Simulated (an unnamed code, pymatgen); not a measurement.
**Powder indexing, worked**

A single-phase powder gives the lines below with neutrons of λ = 1 Å. Its formula is YMg2Si2. Its calculated density is 3.18 g/cm³.

Calculated pattern (pymatgen): kinematic powder neutron diffraction, constant wavelength, bound coherent scattering lengths of natural elements, Lorentz factor 1/(sin² θ cos θ), nuclear scattering alone, no thermal factor. Listed are lines of intensity 0.1 or more between 1° and 50°, the first 20.

2θ in degrees (relative intensity): 14.608 (0.6), 19.472 (4.0), 19.891 (9.3), 20.307 (29), 21.892 (100), 27.673 (52), 27.976 (14), 28.576 (35), 30.029 (2.8), 31.429 (0.3), 34.315 (13), 34.568 (21), 36.043 (13), 37.936 (7.8), 39.537 (27), 40.200 (38), 40.415 (8.4), 41.290 (6.2), 44.437 (1.7), 44.638 (8.2)

Find the lattice, the cell and the symmetry.

The lines index on tetragonal axes, where 1/d² = (h² + k²)/a² + l²/c². Least squares over the listed lines gives 1/a² = 0.057196 and 1/c² = 0.007457 Å⁻².

| 2θ (°) | 1/d² obs | hkl | 1/d² calc |
| --- | --- | --- | --- |
| 14.608 | 0.06465 | 101 | 0.06465 |
| 19.472 | 0.11439 | 110 | 0.11439 |
| 19.891 | 0.11932 | 004 | 0.11932 |
| 20.307 | 0.12431 | 103 | 0.12431 |
| 21.892 | 0.14422 | 112 | 0.14422 |
| 27.673 | 0.22877 | 200 | 0.22878 |
| 27.976 | 0.23371 | 114 | 0.23371 |
| 28.576 | 0.24363 | 105 | 0.24363 |
| 30.029 | 0.26846 | 006 | 0.26846 |
| 31.429 | 0.29343 | 211 | 0.29343 |
| 34.315 | 0.34810 | 204 | 0.34810 |
| 34.568 | 0.35309 | 213 | 0.35309 |
| 36.043 | 0.38285 | 116 | 0.38285 |
| 37.936 | 0.42260 | 107 | 0.42260 |
| 39.537 | 0.45757 | 220 | 0.45756 |
| 40.200 | 0.47241 | 215 | 0.47241 |
| 40.415 | 0.47726 | 008 | 0.47726 |
| 41.290 | 0.49724 | 206 | 0.49724 |
| 44.437 | 0.57196 | 310 | 0.57196 |
| 44.638 | 0.57688 | 224 | 0.57688 |

Cell: a = 4.1814 Å, c = 11.5801 Å; volume 202.5 Å³.

All indices obey h+k+l=2n, so the lattice is body-centred (I). The space group sets no further condition on zones or rows. Absences alone leave I4, I-4, I4/m, I422, I4mm, I-4m2, I-42m and I4/mmm; intensities must choose among them.

Z = ρV/(1.6605 M) = 3.18 × 202.5/(1.6605 × 193.69) = 2.00, so Z = 2.

The pattern was computed from this structure, YMg2Si2, I4/mmm (no. 139):

```csv
site,atom,x,y,z
2a,Y,0,0,0
4e,Si,1/2,1/2,0.1014
4d,Mg,1/2,0,1/4
```

The structure is made up (other elements in a known structure type) and was relaxed with DFT (PBE) in that symmetry; it need not be stable.

Measured cost of the runs behind these results (YMg2Si2), all on 4 threads of Arm Neoverse V2, shared host:

| program | run | level | atoms | k-mesh | cutoff | wall time |
| --- | --- | --- | --- | --- | --- | --- |
| pymatgen | neutron powder pattern | – | – | – | – | 1.2 s |
| unnamed code | cell relaxation | PBE | 5 | 9×9×9 | 420 eV | 13 s |

[Logs are printed without paths, hosts, clocks, repeated set-up lines and the standing remarks that a program may print on its own settings, such as how far it seeks lower states.]

[A formula made up here can match a known compound.]
